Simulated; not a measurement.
# Photoemission of amorphous ZnInGaO4, part 2 of 3

Wanted: XPS lines and valence band of amorphous ZnInGaO4, from a random start taken through short hot and cool dynamics. Spin–orbit coupling is left out of the bands throughout.

DFT, PBE, plane-wave PAW, scalar-relativistic; PAW set soft_1.

So far. Step 5 (Dynamics at 300 K): Beyond half the shortest lattice vector, 3.6 Å, g(r) counts periodic images.

### Step 6. Relaxing the atoms

The quenched cell is relaxed to a local minimum.

File input.yaml:

```yaml
crystal:
  lattice:
    - [7.1105308875, 0.0, 0.0]
    - [0.0, 7.1105308875, 0.0]
    - [0.0, 0.0, 7.1105308875]
  atoms:
    - { symbol: In, position: [0.2322221611, 1.1173857169, 0.069296058] }
    - { symbol: In, position: [0.8036576404, 0.9166965713, 0.317227828] }
    - { symbol: In, position: [0.4648061998, 0.5946531156, 0.0296944273] }
    - { symbol: In, position: [0.2309842996, 0.375155098, 0.686869836] }
    - { symbol: Ga, position: [0.5155176467, 0.3036450002, 0.366783614] }
    - { symbol: Ga, position: [0.7055097782, 0.575568816, 0.6445832435] }
    - { symbol: Ga, position: [0.0044515787, 0.6623214312, 0.0095088303] }
    - { symbol: Ga, position: [0.3720033982, 0.7961744972, 0.383319467] }
[... 16 atom lines left out ...]
    - { symbol: O, position: [1.459476508, 0.7473620332, -0.2599216767] }
    - { symbol: O, position: [0.9514793829, 0.6761272037, 1.24624887] }
    - { symbol: O, position: [0.9322029057, 0.9860642309, 0.0216587883] }
    - { symbol: O, position: [0.5144046613, 1.0081409357, 0.4400038078] }
kpoints:
  mp_grid: { grid: [2, 2, 2] }
scf:
  occupations: { method: fermi_dirac, width: 0.03 }
  n_extra_bands: 22
hamiltonian:
  xc: pbe
  pseudopotentials: { kind: paw, paw: { folder: soft_1 } }
output:
  forces: true
relax:
  f_tol: 0.05
  max_steps: 60
```

The run is started by

```
$ dft run input.yaml --threads 8 --pin off --max-ram 23552MiB --backend cpu --events-out ev --progress --plain --runs-dir out
```

Wall time 71 s (8 threads of Arm Neoverse V2, shared host); peak memory 2.1 GiB; 8.9 min of CPU time.

Step by step (22 of 23):

| step | energy less that of the first step (eV) | largest force component (eV/Å) |
| --- | --- | --- |
| 1 | 0.0000 | 2.7408 |
| 2 | -0.8893 | 1.6226 |
| 3 | -1.8618 | 3.0080 |
| 4 | -2.9702 | 1.6030 |
| 5 | -3.9698 | 0.7334 |
| 6 | -4.1653 | 0.4508 |
| 7 | -4.2491 | 0.3471 |
| 8 | -4.2417 | 0.5236 |
| 9 | -4.3228 | 0.1410 |
| 10 | -4.3472 | 0.0753 |
| 11 | -4.3698 | 0.1459 |
| 13 | -4.4270 | 0.3068 |
| 14 | -4.4426 | 0.2515 |
| 15 | -4.5611 | 0.1936 |
| 16 | -4.6447 | 0.3054 |
| 17 | -4.7323 | 0.2082 |
| 18 | -4.7494 | 0.2332 |
| 19 | -4.7621 | 0.2169 |
| 20 | -4.7901 | 0.1644 |
| 21 | -4.7925 | 0.0602 |
| 22 | -4.7958 | 0.0584 |
| 23 | -4.7970 | 0.0155 |

Relaxation step 8 was tried and not accepted.

The atoms that moved most (Å):

| atom | dx | dy | dz | length |
| --- | --- | --- | --- | --- |
| O22 | 0.320 | -1.390 | 0.037 | 1.427 |
| O18 | 0.200 | 1.098 | 0.027 | 1.116 |
| O13 | -0.723 | 0.138 | -0.321 | 0.803 |
| O21 | -0.342 | -0.701 | 0.090 | 0.785 |
| Ga7 | 0.374 | 0.506 | 0.468 | 0.785 |
| O25 | 0.615 | -0.219 | -0.200 | 0.683 |
| O24 | 0.185 | 0.628 | -0.087 | 0.661 |
| Zn11 | 0.516 | 0.050 | -0.407 | 0.659 |

This step gave:

```yaml
free_energy: -59877.7382 eV
fermi_energy: 7.515 eV
gap_by_band_count: 0.4690 eV
```

The relaxation ends 171 meV an atom lower, with a largest force component of 0.015 eV/Å.

### Step 7. Valence states

First the ground state, then the DOS by atom and shell, which the cross sections turn into spectra.

File input.yaml:

```yaml
crystal:
  lattice:
    - [7.1105308875, 0.0, 0.0]
    - [0.0, 7.1105308875, 0.0]
    - [0.0, 0.0, 7.1105308875]
  atoms:
    - { symbol: In, position: [0.2594188147, 1.1087402791, 0.0702448623] }
    - { symbol: In, position: [0.7922041883, 0.9463464627, 0.3340111708] }
    - { symbol: In, position: [0.4963144849, 0.6743583591, 0.0160778552] }
    - { symbol: In, position: [0.2000423547, 0.4299310692, 0.6920450306] }
    - { symbol: Ga, position: [0.4918452897, 0.3090141885, 0.3647984598] }
    - { symbol: Ga, position: [0.6958338858, 0.5014094865, 0.6917649663] }
    - { symbol: Ga, position: [0.0570657538, 0.7335379437, 0.0753614522] }
    - { symbol: Ga, position: [0.3841989639, 0.7631250316, 0.4311510717] }
[... 16 atom lines left out ...]
    - { symbol: O, position: [1.5459428095, 0.7165501039, -0.2881064299] }
    - { symbol: O, position: [0.8809472983, 0.6712728459, 1.2468374855] }
    - { symbol: O, position: [0.9594057442, 0.9929612329, 0.0536888649] }
    - { symbol: O, position: [0.504349213, 0.9964972035, 0.4309477751] }
kpoints:
  mp_grid: { grid: [2, 2, 2] }
scf:
  occupations: { method: fermi_dirac, width: 0.03 }
  n_extra_bands: 22
hamiltonian:
  xc: pbe
  pseudopotentials: { kind: paw, paw: { folder: soft_1 } }
output:
  forces: true
  stress: true
  dos:
    projected:
      site_lists:
        In: [0, 1, 2, 3]
        Ga: [4, 5, 6, 7]
        Zn: [8, 9, 10, 11]
        O: [12, 13, 14, 15, 16, 17, 18, 19, 20, 21, 22, 23, 24, 25, 26, 27]
    de: 0.05
    e_range: [-30, 12]
    method: { smearing: { sigma: 0.15, scheme: gaussian } }
  write_density: true
  write_potential: true
  elf: true
  volumetric_format: npy
```

Run time: 6.1 s. Hardware: 8 threads; peak memory 2.1 GiB.

A gap read on the k-mesh alone can miss the band edges.

Numbers from this step:

- pressure: 3.742 GPa
- gap on the k-mesh: 0.4690 eV
- zero of energy: valence-band maximum
- share of occupied states in no projected shell: 0.0042 of the occupied states in the window

The DOS has structure finer than the step of the table below, so its rows give means over 1 eV, whole bins alone (the curve runs from -20.4 to 8.27 eV). Peaks (eV: height): total -17.3: 31.6, -12.9: 102, -5.1: 35.2; O 2p -0.7: 25.1; Zn 3d -5.0: 25.5; In 4d -12.9: 62.4; Ga 3d -13.3: 43.8.

* holds the states left over by the projection beside any projected weight of its own. Table of DOS by E, zero at the valence-band maximum; means over each step; 7 of 12 lines; values in states/eV/cell:

| E (eV) | total | O 2p | Zn 3d | In 4d | Ga 3d | O 2s | Ga 4p |
| --- | --- | --- | --- | --- | --- | --- | --- |
| -19 | 0.516 | 0.00317 | 5.0e-4 | 0.00847 | 0.00612 | 0.346 | 0.0285 |
| -18 | 12.1 | 0.0697 | 0.0508 | 0.309 | 0.550 | 8.60 | 0.831 |
| -17 | 19.3 | 0.0825 | 0.200 | 0.874 | 0.899 | 14.8 | 0.970 |
| -16 | 0.163 | 5.8e-4 | 0.00422 | 0.0123 | 0.00108 | 0.130 | 7.8e-4 |
| -15 | 0 | 0 | 0 | 0 | 0 | 0 | 0 |
| -14 | 2.56 | 0.0389 | 4.4e-4 | 0.279 | 2.21 | 0.0162 | 0.00318 |
| -13 | 66.5 | 0.959 | 0.0409 | 32.4 | 31.7 | 0.975 | 0.151 |
| -12 | 10.9 | 0.158 | 0.0322 | 5.35 | 4.06 | 1.10 | 0.105 |
| -11 | 0 | 0 | 0 | 0 | 0 | 0 | 0 |
| -10 | 0 | 0 | 0 | 0 | 0 | 0 | 0 |
| -9 | 0 | 0 | 0 | 0 | 0 | 0 | 0 |
| -8 | 0 | 0 | 0 | 0 | 0 | 0 | 0 |
| -7 | 1.74 | 0.979 | 0.168 | 0.0166 | 0.00678 | 0.0480 | 0.0404 |
| -6 | 13.9 | 5.96 | 4.84 | 0.0660 | 0.0515 | 0.249 | 0.286 |
| -5 | 32.0 | 7.10 | 22.3 | 0.0851 | 0.0619 | 0.314 | 0.476 |
| -4 | 18.5 | 7.98 | 7.33 | 0.0772 | 0.0663 | 0.415 | 0.709 |
| -3 | 17.6 | 12.5 | 2.02 | 0.101 | 0.0961 | 0.375 | 0.857 |
| -2 | 20.5 | 16.9 | 1.26 | 0.137 | 0.107 | 0.308 | 0.510 |
| -1 | 24.5 | 22.0 | 1.16 | 0.173 | 0.0987 | 0.176 | 0.218 |
| 0 | 7.44 | 6.56 | 0.507 | 0.0233 | 0.0176 | 0.0720 | 0.0292 |
| 1 | 0.102 | 0.0110 | 9.8e-4 | 2.0e-4 | 1.1e-4 | 0.0239 | 0.00146 |
| 2 | 1.24 | 0.409 | 0.00710 | 0.00232 | 0.00134 | 0.175 | 0.0750 |
| 3 | 3.02 | 0.960 | 0.0110 | 0.00454 | 0.00253 | 0.348 | 0.263 |
| 4 | 5.66 | 1.58 | 0.0164 | 0.00687 | 0.00366 | 0.429 | 0.650 |
| 5 | 6.65 | 1.59 | 0.0177 | 0.00682 | 0.00360 | 0.463 | 0.679 |
| 6 | 8.52 | 1.73 | 0.0154 | 0.00765 | 0.00560 | 0.503 | 1.08 |
| 7 | 6.73 | 1.07 | 0.00759 | 0.00457 | 0.00310 | 0.372 | 1.04 |

Sums over each group's atoms; a table of it gives point samples, which can step over narrow peaks. Table of DOS of the group by E, zero at the valence-band maximum; 7 of 10 lines; values in states/eV:

| E (eV) | O: O 2p | Zn: Zn 3d | In: In 4d | Ga: Ga 3d | O: O 2s | Ga: Ga 4p | In: In 5p |
| --- | --- | --- | --- | --- | --- | --- | --- |
| -20 | 0 | 0 | 0 | 0 | 0 | 0 | 0 |
| -18 | 0.0520 | 0.0310 | 0.160 | 0.314 | 5.84 | 0.643 | 0.416 |
| -16 | 0 | 0 | 0 | 0 | 8.1e-5 | 0 | 4.7e-6 |
| -14 | 0 | 0 | 0 | 6.5e-4 | 0 | 0 | 0 |
| -12 | 0.0953 | 0.0228 | 3.10 | 2.29 | 0.810 | 0.0591 | 0.0243 |
| -10 | 0 | 0 | 0 | 0 | 0 | 0 | 0 |
| -8 | 0 | 0 | 0 | 0 | 0 | 0 | 0 |
| -6 | 5.99 | 3.73 | 0.0657 | 0.0542 | 0.266 | 0.279 | 0.174 |
| -4 | 7.57 | 5.38 | 0.0724 | 0.0615 | 0.411 | 0.732 | 0.501 |
| -2 | 17.7 | 1.35 | 0.143 | 0.111 | 0.337 | 0.529 | 0.646 |
| 0 | 6.39 | 0.489 | 0.0181 | 0.0124 | 0.0256 | 0.0173 | 0.0418 |
| 2 | 0.315 | 0.00423 | 0.00240 | 9.0e-4 | 0.124 | 0.0557 | 0.0578 |
| 4 | 1.72 | 0.0171 | 0.00776 | 0.00415 | 0.437 | 0.663 | 0.630 |
| 6 | 1.67 | 0.0155 | 0.00718 | 0.00611 | 0.442 | 1.08 | 1.67 |
| 8 | 1.03 | 0.00624 | 0.00453 | 0.00293 | 0.327 | 1.39 | 2.08 |

This run's widths, added to any smearing of the DOS itself: Gaussian 0.45 eV, Lorentzian 0.1 eV plus 0.03 an eV of depth. Table of intensity by binding energy, zero at the valence-band maximum; values in % of the maximum within 13 eV:

| binding energy (eV) | 21.2 eV | 100 eV | 1486.7 eV | 2984.3 eV | 8047.8 eV |
| --- | --- | --- | --- | --- | --- |
| -1 | 1.45 | 0.670 | 0.155 | 0.139 | 0.159 |
| 0 | 31.7 | 10.7 | 1.13 | 0.867 | 0.825 |
| 1 | 99.1 | 31.5 | 3.23 | 2.66 | 2.89 |
| 2 | 77.9 | 26.5 | 3.40 | 3.06 | 4.19 |
| 3 | 57.6 | 23.9 | 4.13 | 3.80 | 5.78 |
| 4 | 41.2 | 34.8 | 8.40 | 6.90 | 9.20 |
| 5 | 45.1 | 78.4 | 20.4 | 14.7 | 13.2 |
| 6 | 28.9 | 24.8 | 6.48 | 6.01 | 10.9 |
| 7 | 5.70 | 3.93 | 1.27 | 1.34 | 2.58 |
| 8 | 0.986 | 1.40 | 0.723 | 0.698 | 0.830 |
| 9 | 0.507 | 1.30 | 0.918 | 0.902 | 0.973 |
| 10 | 0.324 | 1.82 | 1.55 | 1.54 | 1.60 |
| 11 | 0.229 | 3.96 | 3.76 | 3.77 | 3.86 |
| 12 | - | 24.9 | 25.9 | 26.2 | 26.9 |
| 13 | - | 101 | 97.9 | 97.1 | 96.4 |
| 14 | - | 19.2 | 13.6 | 12.7 | 12.1 |
| 15 | - | 4.12 | 3.30 | 3.30 | 3.62 |
| 16 | - | 3.90 | 3.03 | 3.40 | 4.85 |
| 17 | - | 16.5 | 12.2 | 14.7 | 24.0 |
| 18 | - | 11.1 | 8.14 | 10.1 | 17.5 |
| 19 | - | 2.35 | 1.78 | 2.17 | 3.74 |
| 20 | - | 0.856 | 0.653 | 0.753 | 1.16 |

Maxima picked by a test of local sharpness, so broad peaks and shoulders can be missing; peaks within 0.45 eV of a curve's cut are left out. Valence peaks, by row:

| photon energy (eV) | binding energy (eV) | height (% of the maximum within 13 eV) | main shell | its share (%) |
| --- | --- | --- | --- | --- |
| 21.2 | 5.151 | 45.8 | O 2p | 70.82 |
| 21.2 | 0.9006 | 100 | O 2p | 98.85 |
| 100 | 17.35 | 19.43 | O 2s | 75.06 |
| 100 | 13.05 | 101.2 | Ga 3d | 83.47 |
| 100 | 4.951 | 78.78 | Zn 3d | 88.17 |
| 100 | 0.9006 | 31.8 | O 2p | 84.21 |
| 1487 | 17.35 | 14.15 | O 2s | 70.86 |
| 1487 | 12.9 | 100 | In 4d | 70.83 |
| 1487 | 4.951 | 20.51 | Zn 3d | 91.68 |
| 2984 | 17.35 | 17.18 | O 2s | 73.77 |
| 2984 | 12.9 | 100 | In 4d | 79.68 |
| 2984 | 4.951 | 14.75 | Zn 3d | 84.04 |
| 8048 | 17.35 | 28.53 | O 2s | 75.95 |
| 8048 | 12.9 | 100 | In 4d | 86.13 |

Shapes are the site's partial DOS without matrix elements, which overweights lines from ligand s bands. Intensity against emission energy less the core level's binding energy, zero at the valence-band maximum; read off at these points; 7 of 10 lines; values in % of the unpolarised maximum:

| emission energy less the core level's binding energy (eV) | Ga K-beta valence | Ga K-beta valence, E along x | Ga K-beta valence, E along y | Ga K-beta valence, E along z | Ga L3-N1 | Zn L-alpha | O K |
| --- | --- | --- | --- | --- | --- | --- | --- |
| -20.0 | 18.9 | 21.7 | 17.4 | 17.6 | 5.75 | 0.186 | 0.0753 |
| -19.0 | 39.2 | 45.2 | 35.9 | 36.5 | 18.5 | 0.269 | 0.127 |
| -18.0 | 73.8 | 85.6 | 70.0 | 65.9 | 40.1 | 0.559 | 0.345 |
| -17.5 | 82.3 | 95.5 | 80.1 | 71.4 | 35.1 | 0.803 | 0.458 |
| -17.4 | 82.1 | 95.1 | 80.2 | 70.9 | 32.9 | 0.842 | 0.463 |
| -17.0 | 74.4 | 85.9 | 73.5 | 63.6 | 22.4 | 0.901 | 0.396 |
| -16.0 | 39.0 | 44.6 | 38.8 | 33.7 | 7.12 | 0.516 | 0.192 |
| -15.0 | 21.1 | 23.8 | 20.8 | 18.8 | 3.68 | 0.404 | 0.245 |
| -14.0 | 17.0 | 18.6 | 16.4 | 15.9 | 3.46 | 0.469 | 0.771 |
| -13.0 | 19.3 | 20.3 | 18.7 | 18.9 | 5.94 | 0.691 | 3.51 |
| -12.0 | 16.8 | 17.0 | 16.6 | 17.0 | 4.65 | 0.813 | 1.18 |
| -11.0 | 11.0 | 11.0 | 11.0 | 11.1 | 2.92 | 0.920 | 0.417 |
| -10.0 | 9.21 | 9.00 | 9.33 | 9.29 | 3.36 | 1.28 | 0.433 |
| -9.0 | 10.2 | 9.68 | 10.5 | 10.4 | 5.38 | 2.01 | 0.611 |
| -8.0 | 14.5 | 13.3 | 15.1 | 14.9 | 12.4 | 3.68 | 1.14 |
| -7.0 | 26.1 | 23.6 | 27.7 | 27.1 | 53.6 | 9.65 | 6.11 |
| -6.0 | 48.1 | 43.6 | 51.2 | 49.7 | 96.2 | 40.1 | 26.3 |
| -5.0 | 71.4 | 65.3 | 74.8 | 74.1 | 54.8 | 99.4 | 32.6 |
| -4.0 | 92.9 | 83.2 | 96.2 | 99.2 | 35.7 | 51.7 | 37.8 |
| -3.4 | 99.9 | 90.7 | 103 | 106 | 25.8 | 27.4 | 50.8 |
| -3.3 | 99.9 | 90.9 | 103 | 106 | 24.5 | 25.1 | 52.7 |
| -3.0 | 97.8 | 89.4 | 99.9 | 104 | 21.0 | 19.9 | 57.6 |
| -2.0 | 75.0 | 67.4 | 77.4 | 80.1 | 12.4 | 11.6 | 78.9 |
| -1.0 | 45.4 | 39.8 | 47.3 | 49.2 | 6.63 | 8.74 | 99.6 |
| 0.0 | 22.8 | 20.2 | 23.5 | 24.7 | 3.02 | 4.79 | 33.5 |
| 1.0 | 11.8 | 10.5 | 12.2 | 12.7 | 1.55 | 1.55 | 2.11 |

Sums over each group's atoms; left-over states aren't shared out by site. Site centres, by row:

| group | element | shell | occupied states | centre of occupied part (eV) | centre up to the window's top (eV) |
| --- | --- | --- | --- | --- | --- |
| In | In | 5s | 2.989 | -6.906 | -0.08565 |
| In | In | 5p | 4.538 | -8.354 | 0.6518 |
| In | In | 4d | 39.94 | -12.8 | -12.78 |
| Ga | Ga | 4s | 3.034 | -8.716 | -1.085 |
| Ga | Ga | 4p | 5.213 | -8.902 | -1.516 |
| Ga | Ga | 3d | 39.95 | -13.04 | -13.03 |
| Zn | Zn | 4s | 2.116 | -6.722 | 1.216 |
| Zn | Zn | 3d | 39.88 | -4.666 | -4.646 |
| O | O | 2s | 27.91 | -16.09 | -14.24 |
| O | O | 2p | 81.27 | -2.723 | -1.984 |

ELF in the ab plane at fractional z = 0.685, with atoms of In and Ga and Zn and O within 0.2 Å of it. It is the smooth field of the valence electrons, not physical close to the nuclei.

Ten even steps from '_' (0.00) to '@' (0.83), each cell a mean:
```
________....____....______..::%%@@@@%%::
________....______..........::##@@@@**::
..____......____..::----::....--****==..
......--==--..__::**%%%%##==..__::--::..
..::++####++..__++@@@@%%@@##--__________
..--##%%%%**....**@@%%**@@%%==..________
__::++####==..__++@@@@%%@@**--....______
__..::----::..__::**%%##++--::::......__
........::....____..::::::____..::--==--
==..::....::::............______::++####
++::..______::..--++++--..____..--##@@@@
**::..______::::##@@@@##--....::==%%@@@@
++..::..__....--%%@@@@@@++::....++%%@@@@
--....::::....--%%@@@@@@**::__..--**%%##
____..::::::....**@@@@%%==..____..::--::
__..--**####--__..++++--..______________
__..++%%@@@@**::__..............::::..__
....--**%%%%**::__............==****++::
......--++**==..__..______....##@@@@##--
..____..::::..__....________::%%@@@@%%--
```
Columns run along a (7.1 Å), rows up along b (7.1 Å). Atoms in or near the plane, at fractional coordinates: In at (0.20, 0.43), Ga at (0.70, 0.50), Zn at (0.58, 0.01), Zn at (0.09, 0.94), O at (0.55, 0.72).

Valence density in the ab plane at fractional z = 0.685, with atoms of In and Ga and Zn and O within 0.2 Å of it. It is the smooth field of the valence electrons, not physical close to the nuclei.

Ten steps, logarithmic in the rise over the least value, from '_' (0 e/Å³) to '@' (33 e/Å³), each cell a mean:
```
++@@@@++..________..==##**--..::====--::
++%%%%++..__________::--::......::::::::
::====::..__________......______........
..........________..----::..____________
____..::....____..--++++==::____________
____..::::..____..--****==::____________
____........____..::==++==::..__________
______......______..::--::::::..________
____..::::..________....--**##==..______
....--==++==..________..==@@@@**::......
::::==**##++--..........--##%%++::::----
::::==**##**--..::----::::--==::::--==--
....--++++==::..--==++--::........::--::
____..::--::....::====--..________......
______......____..::--::..______________
______..::....____......________________
____..::--::..________..________________
____..::::::..______..--::..____....____
..::::::::..______..==##**--..::::--::..
--++++--..________::**@@%%==::::====--::
```
Columns run along a (7.1 Å), rows up along b (7.1 Å). Atoms in or near the plane, at fractional coordinates: In at (0.20, 0.43), Ga at (0.70, 0.50), Zn at (0.58, 0.01), Zn at (0.09, 0.94), O at (0.55, 0.72).

Electrostatic potential energy in the ab plane at fractional z = 0.685, with atoms of In and Ga and Zn and O within 0.2 Å of it. With pseudopotentials it is smooth inside the atoms' cores, unlike the true potential.

Values in eV, 11 rows by 16 columns, each cell a mean:
```
-37 -43 -39  -9   9  11  10   2 -24 -34 -21   4   5  -7  -1  -2
-13 -25 -17   4  11  12  12  10   5   4   9  12  13  13  12   7
 10   9   8   9  12  13  12   2 -23 -21   4  13  13  13  13  12
 13  12   9   9  12  13  13   4 -21 -21   0   6   8  10  12  13
 11   7   0  -4   1   8  11  12   9   2   6   9   3   4  11  12
  8  -8 -25 -28 -24  -5   8  11   8   2  13  14  11   1   3   5
  6 -11 -27 -28 -26  -7   6  -6 -10   0   3   5   2   5  -4  -2
 11   5  -6 -11  -4   6   8 -10 -14   5  10   9  11  12  13  12
 13  12  10   6   9  12  13  12  10  11  11  12  13  14  14  14
 11  10   8   3   8  13  12   8  -5 -12  -3   8  12  13  13  13
-12 -24 -16   4  11  12  10  -4 -37 -42 -34  -2   4  -9  -1   7
```
Columns run along a (7.1 Å; values clipped at the 3rd and 97th percentile), rows up along b (7.1 Å). Atoms in or near the plane, at fractional coordinates: In at (0.20, 0.43), Ga at (0.70, 0.50), Zn at (0.58, 0.01), Zn at (0.09, 0.94), O at (0.55, 0.72).

Recipe: projected DOS times atomic cross section and asymmetry factor (unpolarised light, 54.7° from the beam), occupied states only, Fermi edge at 77 K, a Lorentzian width of 0.1 eV growing by 0.03 eV per eV of binding energy, and a resolution of 0.45 eV. Curves are cut 10 eV under the photon energy, above any shell that the free atom's threshold puts out of reach, or at the lower edge of the window: 11.2 eV at 21.2 eV, 20.5 eV at 100 eV, 20.5 eV at 1486.7 eV, 20.5 eV at 2984.3 eV and 20.5 eV at 8047.8 eV. A star in tables and legends marks shells that hold the states left over by the projection (0.4 % of the filled ones), a stand-in for orbitals that the files don't project on. Matrix elements of the solid and inelastic losses aren't modelled, nor non-dipole terms, which matter above 3 keV.

Share of each shell in the spectrum's area (%), by photon energy:

| shell | 21.2 eV | 100 eV | 1486.7 eV | 2984.3 eV | 8047.8 eV |
| --- | --- | --- | --- | --- | --- |
| Ga 4s | 0.0 | 0.1 | 0.7 | 1.5 | 4.7 |
| Ga 3d | 0.0 | 32.3 | 22.3 | 15.5 | 8.1 |
| In 5s | 0.0 | 0.1 | 0.6 | 1.4 | 5.3 |
| In 5p | 0.4 | 0.0 | 0.4 | 0.9 | 2.1 |
| In 4d | 0.0 | 5.3 | 46.8 | 54.0 | 51.0 |
| O 2s | 0.0 | 7.3 | 9.9 | 12.8 | 19.1 |
| O 2p | 92.4 | 23.3 | 1.9 | 1.3 | 0.7 |
| Zn 4s | 0.0 | 0.1 | 0.3 | 0.7 | 2.2 |
| Zn 3d | 6.6 | 31.4 | 16.7 | 11.3 | 5.7 |

The largest force component on a free atom is 0.015 eV/Å, so the atoms are at rest for these settings too.

(Continued in part 3 of 3.)

[Logs are printed without paths, hosts, clocks, repeated set-up lines and the standing remarks that a program may print on its own settings, such as how far it seeks lower states.]

[Hosts, paths, dates, database ids (printed as entryN), source tags and the programs' standing remarks are cut or masked in the printed files.]

[Maps of the electrostatic potential energy from the program leave out the sawtooth potential of an applied field or a dipole correction, so their vacuum need not be flat; work functions include it.]
